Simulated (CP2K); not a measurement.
**Near-edge X-ray absorption of 1,1,1-trifluoroethane by TDDFT**

Wanted: line positions and strengths at the C K and F K edges of 1,1,1-trifluoroethane.

Method: linear-response TDDFT with core-valence separation, all-electron GAPW, in CP2K 2026.2.

**1. Starting point**

Bond lengths: C1–C2 1.504 Å, C2–F3 1.350 Å, C2–F4 1.350 Å, C2–F5 1.350 Å, C1–H6 1.094 Å, C1–H7 1.094 Å, C1–H8 1.094 Å. Angles: C1–C2–F3 111.0°, C1–C2–F4 111.0°, C1–C2–F5 111.0°, F3–C2–F4 108.0°, F3–C2–F5 108.0°, F4–C2–F5 108.0°, C2–C1–H6 110.6°, C2–C1–H7 110.6°, C2–C1–H8 110.6°, H6–C1–H7 108.3°, H6–C1–H8 108.3°, H7–C1–H8 108.3°.

**2. Relaxing the start structure**

The start structure is a rough guess, built from the bonding pattern.

Input file run.inp:

```
&GLOBAL
  PROJECT mol
  RUN_TYPE GEO_OPT
  PRINT_LEVEL LOW
  PREFERRED_DIAG_LIBRARY SCALAPACK
&END GLOBAL
&MOTION
  &GEO_OPT
    OPTIMIZER BFGS
    MAX_ITER 60
    MAX_FORCE 6.0E-4
    MAX_DR 6.0E-3
    RMS_DR 3.0E-3
  &END GEO_OPT
&END MOTION
&FORCE_EVAL
  &DFT
    BASIS_SET_FILE_NAME BASIS_MOLOPT_UZH
    POTENTIAL_FILE_NAME POTENTIAL_UZH
    CHARGE 0
    &MGRID
      CUTOFF 320
      REL_CUTOFF 40
    &END MGRID
    &SCF
      EPS_SCF 1.0E-6
      MAX_SCF 60
    &END SCF
    &XC
      &XC_FUNCTIONAL PBE
      &END XC_FUNCTIONAL
    &END XC
  &END DFT
  &SUBSYS
    &CELL
      ABC 10 10 10
      PERIODIC XYZ
    &END CELL
    &TOPOLOGY
      &CENTER_COORDINATES
      &END CENTER_COORDINATES
    &END TOPOLOGY
    &COORD
      C     0.774900   -0.146300    0.019000
      C    -0.702900    0.132700   -0.017200
      F    -1.320000   -0.651900   -0.925500
      F    -0.943200    1.419100   -0.347100
      F    -1.267700   -0.100600    1.186100
      H     0.963100   -1.190000    0.286800
      H     1.269200    0.492500    0.756700
      H     1.226700    0.044600   -0.958800
    &END COORD
    &KIND C
      BASIS_SET TZV2P-MOLOPT-PBE-GTH-q4
      POTENTIAL GTH-PBE-q4
    &END KIND
    &KIND F
      BASIS_SET TZV2P-MOLOPT-PBE-GTH-q7
      POTENTIAL GTH-PBE-q7
    &END KIND
    &KIND H
      BASIS_SET TZV2P-MOLOPT-PBE-GTH-q1
      POTENTIAL GTH-PBE-q1
    &END KIND
  &END SUBSYS
&END FORCE_EVAL
```

Launch:

```sh
$ OMP_NUM_THREADS=2 cp2k.psmp -i run.inp -o run.out
```

Numbers of over 12 decimals in the logs are rounded to 6 here.

The log of the run:

```text
 [... set-up and first SCF ...]
    12 DIIS/Diag.  0.30E-05    0.3     0.00000094       -85.9153076504 -1.11E-11
  *** SCF run converged in    12 steps ***
  Electronic density on regular grids:        -31.9999978189        0.0000021811
  Core density on regular grids:               31.9999999989       -0.0000000011
  Total charge density on r-space grids:        0.0000021800
  Total charge density g-space grids:           0.0000021800
  Overlap energy of the core charge distribution:               8.91889e-07
[...]
Total charge density on r-space grids:       -0.0000001729
  Total charge density g-space grids:          -0.0000001729
  Overlap energy of the core charge distribution:               8.53046e-07
  Self energy of the core charge distribution:               -223.942180
  Core Hamiltonian energy:                                     64.132897
  Hartree energy:                                              92.425737
  Exchange-correlation energy:                                -18.533394
  Total energy:                                               -85.916939
 ENERGY| Total FORCE_EVAL ( QS ) energy [hartree]            -85.916939
```

The job ended after 52 s (2 threads of Arm Neoverse V2, shared host; peak memory 0.59 GiB; 97 s of CPU time).

The optimisation converged. Bond lengths (Å): C1–C2 1.504, C2–F3 1.372, C2–F4 1.369, C2–F5 1.369, C–H 1.095.

**3. C K edge, PBEh(45%), aug-cc-pVDZ**

One atom of each bonding pattern is excited: C1 (bonded to C and 3 H) and C2 (bonded to C and 3 F).

Input file run.inp:

```
&GLOBAL
  PROJECT mol
  RUN_TYPE ENERGY
  PRINT_LEVEL LOW
  PREFERRED_DIAG_LIBRARY SCALAPACK
&END GLOBAL
&FORCE_EVAL
  &DFT
    BASIS_SET_FILE_NAME EMSL_BASIS_SETS
    POTENTIAL_FILE_NAME POTENTIAL
    AUTO_BASIS RI_XAS MEDIUM
    CHARGE 0
    &MGRID
      CUTOFF 300
      REL_CUTOFF 50
      NGRIDS 5
    &END MGRID
    &QS
      METHOD GAPW
    &END QS
    &POISSON
      PERIODIC NONE
      PSOLVER WAVELET
    &END POISSON
    &SCF
      SCF_GUESS ATOMIC
      EPS_SCF 1.0E-07
      MAX_SCF 60
    &END SCF
    &XC
      &XC_FUNCTIONAL
        &HYB_GGA_XC_PBEH
          _BETA 0.45
        &END HYB_GGA_XC_PBEH
      &END XC_FUNCTIONAL
      &HF
        FRACTION 0.45
        &MEMORY
          MAX_MEMORY 3600
        &END MEMORY
      &END HF
    &END XC
    &XAS_TDP
      &DONOR_STATES
        DEFINE_EXCITED BY_INDEX
        ATOM_LIST 1 2
        STATE_TYPES 1s 1s
        N_SEARCH 5
        LOCALIZE
      &END DONOR_STATES
      TAMM_DANCOFF T
      N_EXCITED 30
      GRID C 150 200
      &KERNEL
        RI_REGION 3
        &XC_FUNCTIONAL
          &HYB_GGA_XC_PBEH
            _BETA 0.45
          &END HYB_GGA_XC_PBEH
        &END XC_FUNCTIONAL
        &EXACT_EXCHANGE
          FRACTION 0.45
        &END EXACT_EXCHANGE
      &END KERNEL
    &END XAS_TDP
    &LOCALIZE
    &END LOCALIZE
  &END DFT
  &SUBSYS
    &CELL
      ABC 11 11 11
      PERIODIC NONE
    &END CELL
    &TOPOLOGY
      &CENTER_COORDINATES
      &END CENTER_COORDINATES
    &END TOPOLOGY
    &COORD
      C     0.796100   -0.146368    0.015090
      C    -0.683311    0.122534   -0.018758
      F    -1.344025   -0.656108   -0.934566
      F    -0.961271    1.424017   -0.338513
      F    -1.267166   -0.116385    1.195904
      H     0.969910   -1.192741    0.288252
      H     1.258936    0.508378    0.762000
      H     1.230826    0.056673   -0.969408
    &END COORD
    &KIND C
      BASIS_SET aug-cc-pVDZ
      POTENTIAL ALL
    &END KIND
    &KIND F
      BASIS_SET aug-cc-pVDZ
      POTENTIAL ALL
    &END KIND
    &KIND H
      BASIS_SET aug-cc-pVDZ
      POTENTIAL ALL
    &END KIND
  &END SUBSYS
&END FORCE_EVAL
```

The log of the run:

```text
[banner, memory and clock lines left out]
 [... set-up lines ...]
 [... banner ...]
 TOTAL NUMBERS AND MAXIMUM NUMBERS
  Total number of            - Atomic kinds:                                   3
                             - Atoms:                                          8
                             - Shell sets:                                    55
                             - Shells:                                        60
                             - Primitive Cartesian functions:                106
                             - Cartesian basis functions:                    152
                             - Spherical basis functions:                    142
  Maximum angular momentum of the orbital basis functions:                     2
 SCF PARAMETERS         Density guess:                                    ATOMIC
                        max_scf:                                              60
                        max_scf_history:                                       0
                        max_diis:                                              4
                        eps_scf:                                        1.00E-07
                        eps_scf_history:                                0.00E+00
                        eps_diis:                                       1.00E-01
                        eps_eigval:                                     1.00E-05
                        level_shift [a.u.]:                             0.000000
                        Mixing method:                           DIRECT_P_MIXING
                        No outer SCF
 Extrapolation method: initial_guess
 Number of electrons:                                                         42
 Number of occupied orbitals:                                                 21
 Number of molecular orbitals:                                                21
 Number of orbital functions:                                                142
 Number of independent orbital functions:                                    142
 SCF WAVEFUNCTION OPTIMIZATION
  Step     Update method      Time    Convergence         Total energy    Change
     1 P_Mix/Diag. 0.40E+00    5.5     0.51162232      -378.0715595064 -3.78E+02
     2 P_Mix/Diag. 0.40E+00    1.2     0.31997718      -377.6220114815  4.50E-01
     3 P_Mix/Diag. 0.40E+00    1.2     0.19367870      -377.4262397525  1.96E-01
     4 P_Mix/Diag. 0.40E+00    1.2     0.11586323      -377.3386516465  8.76E-02
     5 P_Mix/Diag. 0.40E+00    1.2     0.06891508      -377.2972689613  4.14E-02
     6 DIIS/Diag.  0.42E-02    1.2     0.04720686      -377.2765952342  2.07E-02
     7 DIIS/Diag.  0.72E-03    1.2     0.00018249      -377.2518117544  2.48E-02
     8 DIIS/Diag.  0.57E-03    1.2     0.00155222      -377.2518122483 -4.94E-07
     9 DIIS/Diag.  0.70E-03    1.2     0.00059199      -377.2518125081 -2.60E-07
    10 DIIS/Diag.  0.19E-04    1.2     0.00004556      -377.2518132475 -7.39E-07
    11 DIIS/Diag.  0.16E-04    1.2     0.00000540      -377.2518132485 -1.02E-09
    12 DIIS/Diag.  0.28E-05    1.2     0.00000123      -377.2518132486 -1.57E-10
    13 DIIS/Diag.  0.79E-06    1.2     0.00000039      -377.2518132486 -7.73E-12
    14 DIIS/Diag.  0.25E-06    1.2     0.00000012      -377.2518132486 -5.68E-14
    15 DIIS/Diag.  0.33E-07    1.2     0.00000001      -377.2518132486 -7.39E-13
  *** SCF run converged in    15 steps ***
  Electronic density on regular grids:        -29.0406413328       12.9593586672
  Core density on regular grids:               42.0000000000        0.0000000000
  Hard and soft densities (Lebedev):         -145.8180506730     -132.8586955525
  Total Rho_soft + Rho1_hard - Rho1_soft      -41.9999964532
  Total charge density (r-space):               0.0000035468
  Total Rho_soft + Rho0_soft (g-space):         0.0000032407
  Overlap energy of the core charge distribution:               2.41275e-06
  Self energy of the core charge distribution:               -376.147084
  Core Hamiltonian energy:                                    -27.533703
  Hartree energy:                                              84.915476
  Exchange-correlation energy:                                 -8.860902
  Hartree-Fock Exchange energy:                               -18.707205
  GAPW| Exc from hard and soft atomic rho1:                   -15.406303
  GAPW| local Eh = 1 center integrals:                        -15.512094
  Total energy:                                              -377.251813
  !===========================================================================!
  !                              XAS TDP                                      !
  !    Starting TDDFPT driven X-rays absorption spectroscopy calculations     !
  !===========================================================================!
  # Create and initialize the XAS_TDP environment
 LOCALIZE| The spread relative to a set of orbitals is computed
 LOCALIZE| Orbitals to be localized: Those with index between          1 and        5
 LOCALIZE| Spread defined by the Berry phase operator
 LOCALIZE| Optimal unitary transformation generated by Jacobi algorithm
  XAS_TDP| Reference calculation: Restricted Closed-Shell Kohn-Sham
  XAS_TDP| Tamm-Dancoff Approximation (TDA): On
  XAS_TDP| Transition Dipole Representation: VELOCITY
  XAS_TDP| EPS_PGF_XAS: 1.0E-05 (= EPS_PGF_ORB)
  XAS_TDP| EPS_FILTER: 1.0E-10
  XAS_TDP| Radial Grid(s) Info: Kind,  na,  nr
                                   C, 150, 200
  XAS_TDP| RI Region's Radius:  3.00 Ang
  XAS_TDP| XC Kernel Functional(s) used for the kernel:
 [... set-up lines ...]
  XAS_TDP| Exact Exchange Kernel: Yes
  EXACT_EXCHANGE| Scale: 0.450
  EXACT_EXCHANGE| Potential : Coulomb
  EXACT_EXCHANGE| EPS_SCREENING: 1.0E-08
  XAS_TDP| Overlap matrix occupation:  1.00
  # Localizing core orbitals for better identification
    Spread Functional     sum_in -w_i ln(|z_in|^2)    sum_in w_i(1-|z_in|^2)
                          sum_in w_i(1-|z_in|^2)/n
    Initial Spread (Berry) :                 7.4157905764        6.5141676153
                                             1.3028335231
    Localization by iterative Jacobi rotation
    Localization  for spin   1 converged in      2 iterations
    Spread Functional     sum_in -w_i ln(|z_in|^2)    sum_in w_i(1-|z_in|^2)
                          sum_in w_i(1-|z_in|^2)/n
    Total Spread (Berry) :                   0.3220502614        0.3216763343
                                             0.0643352669
  # Diagonalize localized MOs wrt the KS matrix in the subspace of each excited
    atom for better donor state identification.
  # Assign the relevant subset of the    5  lowest energy MOs to excited atoms
                    Associated    Associated        Distance to   MO spread (Ang^2)
  Spin  MO index    atom index     atom kind    MO center (Ang)   -w_i ln(|z_ij|^2)
     1         4             2             C          1.681E-04           2.750E-02
     1         5             1             C          1.873E-05           2.757E-02
  # Integrating the xc kernel on the atomic grids ...
      Excited atom, natoms in RI_REGION:
                 1                    8
                 2                    8
  # Computing the RI 3-center Coulomb integrals ...
  # Computing the RI 3-center Exchange integrals for batch    1(/   1) of 2 atoms of kind: C
  # Start of calculations for donor state of type 1s for atom   1 of kind C
    The following localized MO(s) have been associated with the donor state(s)
    based on the overlap with the components of a minimal STO basis:
                                             Spin   MO index     overlap(sum)
                                                1          5          0.99217
    The next best overlap for spin 1 is 0.00000 for MO with index    1
    Mulliken population analysis retricted to the associated MO(s) yields:
                                                  Spin  MO index     charge
                                                     1         5      0.992
    Calculations done:
    First singlet XAS excitation energy (eV):                284.450054
  # Start of calculations for donor state of type 1s for atom   2 of kind C
    The following localized MO(s) have been associated with the donor state(s)
    based on the overlap with the components of a minimal STO basis:
                                             Spin   MO index     overlap(sum)
                                                1          4          0.99560
    The next best overlap for spin 1 is 0.00000 for MO with index    1
    Mulliken population analysis retricted to the associated MO(s) yields:
                                                  Spin  MO index     charge
                                                     1         4      0.996
    Calculations done:
    First singlet XAS excitation energy (eV):                290.009235
  !===========================================================================!
  !     End of TDDFPT driven X-rays absorption spectroscopy calculations      !
  !===========================================================================!
 ENERGY| Total FORCE_EVAL ( QS ) energy [hartree]           -377.251813
```

It took 31 s on 2 threads; peak memory 1.3 GiB; 55 s of CPU time.

142 basis functions. The leading line of an atom is its first one with 35 % of the strongest within 2.5 eV of its lowest line over the strength cut. The first lines with a strength over 0.0015, states within 0.01 eV together:

```csv
atom,energy (eV),states,"strength, one atom"
C1 (bonded to C and 3 H),284.45,1,0.0071
,285.13,2,0.0517
,285.88,1,0.0043
,286.84,1,0.0136
,288.00,2,0.0223
,288.45,1,0.0181
,288.65,2,0.0151
C2 (bonded to C and 3 F),290.01,1,0.0889
,290.04,1,0.0887
,291.32,1,0.0117
,291.94,1,0.0380
,293.25,1,0.0192
,293.99,2,0.0100
,294.57,1,0.0031
```

On this uncorrected scale the thresholds (GW2X ionisation energy less its shift, from the run below) lie at C1 286.8 and C2 293.1 eV; lines above them are discretised continuum.

Broadened with Gaussians of full width 0.5 eV, alike atoms added (oscillator strength per eV; rows of zeros left out):

```csv
E (eV),sum,C1,C2
284.00,0.001,0.001,0.000
284.25,0.009,0.009,0.000
284.50,0.014,0.014,0.000
284.75,0.024,0.024,0.000
285.00,0.080,0.080,0.000
285.25,0.084,0.084,0.000
285.50,0.024,0.024,0.000
285.75,0.008,0.008,0.000
286.00,0.007,0.007,0.000
286.25,0.003,0.003,0.000
286.50,0.009,0.009,0.000
286.75,0.026,0.026,0.000
287.00,0.020,0.020,0.000
287.25,0.004,0.004,0.000
287.50,0.004,0.004,0.000
287.75,0.022,0.022,0.000
288.00,0.047,0.047,0.000
288.25,0.048,0.048,0.000
288.50,0.058,0.058,0.000
288.75,0.038,0.038,0.000
289.00,0.009,0.009,0.000
289.25,0.001,0.001,0.000
289.50,0.016,0.000,0.016
289.75,0.146,0.000,0.146
290.00,0.331,0.000,0.331
290.25,0.189,0.000,0.189
290.50,0.029,0.002,0.027
290.75,0.008,0.007,0.002
291.00,0.014,0.007,0.007
291.25,0.023,0.002,0.021
291.50,0.028,0.004,0.023
291.75,0.067,0.017,0.050
292.00,0.087,0.018,0.069
292.25,0.031,0.005,0.027
292.50,0.007,0.002,0.005
292.75,0.022,0.018,0.004
293.00,0.075,0.056,0.019
293.25,0.096,0.060,0.036
293.50,0.052,0.033,0.019
293.75,0.021,0.009,0.012
294.00,0.020,0.001,0.019
294.25,0.011,0.000,0.011
294.50,0.007,0.000,0.007
294.75,0.008,0.001,0.007
```

**4. GW2X correction, C K edge**

Changed: GW2X switched on. The orbitals of the earlier run with this functional and basis are copied in, so most of the SCF is skipped.

run.inp, as its differences from that of step 3:

```diff
@@ -25,3 +25,3 @@
     &SCF
-      SCF_GUESS ATOMIC
+      SCF_GUESS RESTART
       EPS_SCF 1.0E-07
@@ -64,2 +64,4 @@
       &END KERNEL
+      &GW2X
+      &END GW2X
     &END XAS_TDP
```

The log of the run:

```text
 [... SCF ...]
 Total energy:                                              -377.251813
 [...]
  # Start of calculations for donor state of type 1s for atom   1 of kind C
    The following localized MO(s) have been associated with the donor state(s)
    based on the overlap with the components of a minimal STO basis:
                                             Spin   MO index     overlap(sum)
                                                1          5          0.99217
    The next best overlap for spin 1 is 0.00000 for MO with index    1
    Mulliken population analysis retricted to the associated MO(s) yields:
                                                  Spin  MO index     charge
                                                     1         5      0.992
    - GW2X correction for donor MO with spin  1 and MO index    5:
                             iteration                convergence (eV)
                                     1                       11.207879
                                     2                        1.128624
                                     3                        0.005854
      Final GW2X shift for this donor MO (eV):   6.750994
    Calculations done:
    First singlet XAS excitation energy (eV):                291.201048
    Ionization potentials for XPS (GW2X):                    293.564880
  # Start of calculations for donor state of type 1s for atom   2 of kind C
    The following localized MO(s) have been associated with the donor state(s)
    based on the overlap with the components of a minimal STO basis:
                                             Spin   MO index     overlap(sum)
                                                1          4          0.99560
    The next best overlap for spin 1 is 0.00000 for MO with index    1
    Mulliken population analysis retricted to the associated MO(s) yields:
                                                  Spin  MO index     charge
                                                     1         4      0.996
    - GW2X correction for donor MO with spin  1 and MO index    4:
                             iteration                convergence (eV)
                                     1                       11.087526
                                     2                        0.872758
                                     3                        0.002996
      Final GW2X shift for this donor MO (eV):   7.095581
    Calculations done:
    First singlet XAS excitation energy (eV):                297.104815
    Ionization potentials for XPS (GW2X):                    300.223343
  !===========================================================================!
  !     End of TDDFPT driven X-rays absorption spectroscopy calculations      !
  !===========================================================================!
 ENERGY| Total FORCE_EVAL ( QS ) energy [hartree]           -375.848970
```

Elapsed: 16 s, on 2 threads; peak memory 1.3 GiB; 27 s of CPU time.

The closing ENERGY line (-375.849 Ha) differs from the SCF total energy (-377.252 Ha); it is printed after the GW2X step and isn't used here.

Against PBEh(45%) in aug-cc-pVDZ, the leading lines move by +6.75 eV (C1, to 291.88) and +7.10 eV (C2, to 297.11).

```csv
atom,GW2X shift (eV),core ionisation energy (eV),leading line (eV),term value (eV)
C1,6.75,293.56,291.88,1.68
C2,7.10,300.22,297.11,3.11
```

(Continued in part 2 of 3.)

[Banner, clock and machine lines of the logs are left out without a mark of their own.]

[Logs are printed without paths, hosts, clocks, repeated set-up lines and the standing remarks that a program may print on its own settings, such as how far it seeks lower states.]

[Hosts, paths, dates, database ids (printed as entryN), source tags and the programs' standing remarks are cut or masked in the printed files.]
